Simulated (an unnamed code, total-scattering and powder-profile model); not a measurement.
## Cell from a noisy scan: Na6GeSb

Simulated profile: kinematic lines, pseudo-Voigt shape with a Gaussian part from the instrument and a Lorentzian part 0.9λ/(D cos θ) + 4ε tan θ from the sample; no absorption or asymmetry.

Set-up: Cu Kα1 X-rays, λ = 1.5406 Å; 5° to 50° in steps of 0.01°; instrument width H² = U tan²θ + V tan θ + W with U = 0.00397, V = -0.00409, W = 0.0112 deg²; strongest peak 30000 counts, Poisson noise, background 1 % of it at low angle. The phase is pure Na6GeSb. A made-up structure: cell and coordinates come from a PBE relaxation of a made-up starting structure. Peaks picked from the smoothed scan:

```tsv
2θ (°)	height	FWHM (°)
9.221	9.8	0.357
18.497	38.9	0.352
19.367	32.6	0.285
21.488	73.1	0.364
26.906	5.1	0.371
33.913	96.2	0.094
34.166	100.0	0.672
37.500	7.6	0.310
38.869	32.0	0.393
40.466	13.7	0.329
42.561	1.9	0.319
43.812	1.5	0.368
44.456	1.4	0.271
48.898	26.2	0.382
```

Picked widths are read at half the prominence, so those of peaks with close neighbours or at the end of the range are artefacts.

Q: What cell do the peaks give, and how far can it be trusted?

On hexagonal axes (1/d² = 4(h² + hk + k²)/(3a²) + l²/c²) the peaks free of neighbours at other d are 9.221° = 001, 18.497° = 002, 19.367° = 100, 21.488° = 101, 26.906° = 102, 37.500° = 004, 40.466° = 201, 48.898° = 203. Least squares on the picked positions gives a = 5.2882 Å, c = 9.5854 Å, r.m.s. 0.0017° in 2θ. The other picked peaks are weak, overlap or lie at the end of the range, and are left out of the fit.

The simulation used a = 5.2880 Å, c = 9.5846 Å in P-6m2, with crystallites of 25 nm and microstrain 0.0002; 18 lines above 0.2 % of the strongest lie in the range and 14 maxima were picked. The fitted edges miss the true ones by up to 0.0007 Å.

In the true structure no condition holds for general hkl: the lattice is primitive. The space group sets no further condition on zones or rows. Absences alone leave P3, P-3, P312, P321, P3m1, P31m, P-31m, P-3m1, P6, P-6, P6/m, P622, P6mm, P-6m2, P-62m and P6/mmm; intensities must choose among them.

Run time: 24 s on 4 threads of Arm Neoverse V1, shared host (unnamed code, cell relaxation, PBE, Na6GeSb, 8 atoms, k-mesh 6×6×3, cutoff 420 eV).

[Logs are printed without paths, hosts, clocks, repeated set-up lines and the standing remarks that a program may print on its own settings, such as how far it seeks lower states.]

[A formula made up here can match a known compound.]
